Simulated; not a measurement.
Records of electronic-structure calculations.

**CuAs3 (built on the sites of a database entry of Sb3Au): phonons and vibrational spectra**

The structure is cubic, space group Im-3m (No. 229). The conventional cell has a = 5.179 Å, b = 5.179 Å, c = 5.179 Å, α = 90.00°, β = 90.00°, γ = 90.00°. Nearest to As lie 2 Cu at 2.59 Å and 4 As at 2.59 Å. Nearest to Cu lie 6 As at 2.59 Å. Farther neighbours are not listed.

```
As Cu
1.0
    -2.58949    2.58949    2.58949
     2.58949   -2.58949    2.58949
     2.58949    2.58949   -2.58949
As Cu
3 1
Direct
  0.00000 0.50000 0.50000
  0.50000 0.00000 0.50000
  0.50000 0.50000 0.00000
  0.00000 0.00000 0.00000
```

```
method                                                  : DFT PBEsol, scalar-relativistic, plane waves, PAW
program                                                 : unnamed code
settings of one run                                     : cutoff 420 eV, 10×10×10 k-mesh, 2×2×2 q-mesh, Methfessel-Paxton occupations, smearing width 0.15 eV
cost                                                    : 2 runs, 2.2 min in all on 8 threads of Arm Neoverse V2, shared host (the runs of this entry)
notes                                                   : The structure was built from a prototype and need not be the compound’s stable phase. The program’s warnings: vibrations at or below zero. With no gap, or one that is small against the smearing, the frequencies hang on the k mesh and the smearing, most of all near Kohn anomalies. The starting cell was built on a prototype and not taken from a measurement, so the phase need not exist. The q mesh stands for a supercell only 9.0 Å across, so branches between the solved wavevectors are rough. These are harmonic frequencies at zero temperature: [rest of the remark cut]
space group (within 0.01 Å)                             : Im-3m
volume per atom                                         : 17.4 Å³
electronic character                                    : no gap on this mesh
highest optical mode at the zone centre (no LO-TO term) : 150 cm⁻¹
lowest optical zone-centre mode                         : -51.0 cm⁻¹
lowest mode on the q mesh (acoustic modes at Γ apart)   : -119 cm⁻¹
highest frequency on the path or at a solved wavevector : 189 cm⁻¹
imaginary modes on the 2×2×2 q mesh                     : yes
```

Modes are clearly imaginary (beyond 10i cm⁻¹) at 3 of the 3 irreducible wavevectors, most at q = (0, 0, -0.5) (119.1i cm⁻¹), so this structure is not a minimum of the energy. The optical modes at Γ span -51 to 150 cm⁻¹ (negative means imaginary).

[Logs are printed without paths, hosts, clocks, repeated set-up lines and the standing remarks that a program may print on its own settings, such as how far it seeks lower states.]

[Hosts, paths, dates, database ids (printed as entryN), source tags and the programs' standing remarks are cut or masked in the printed files.]
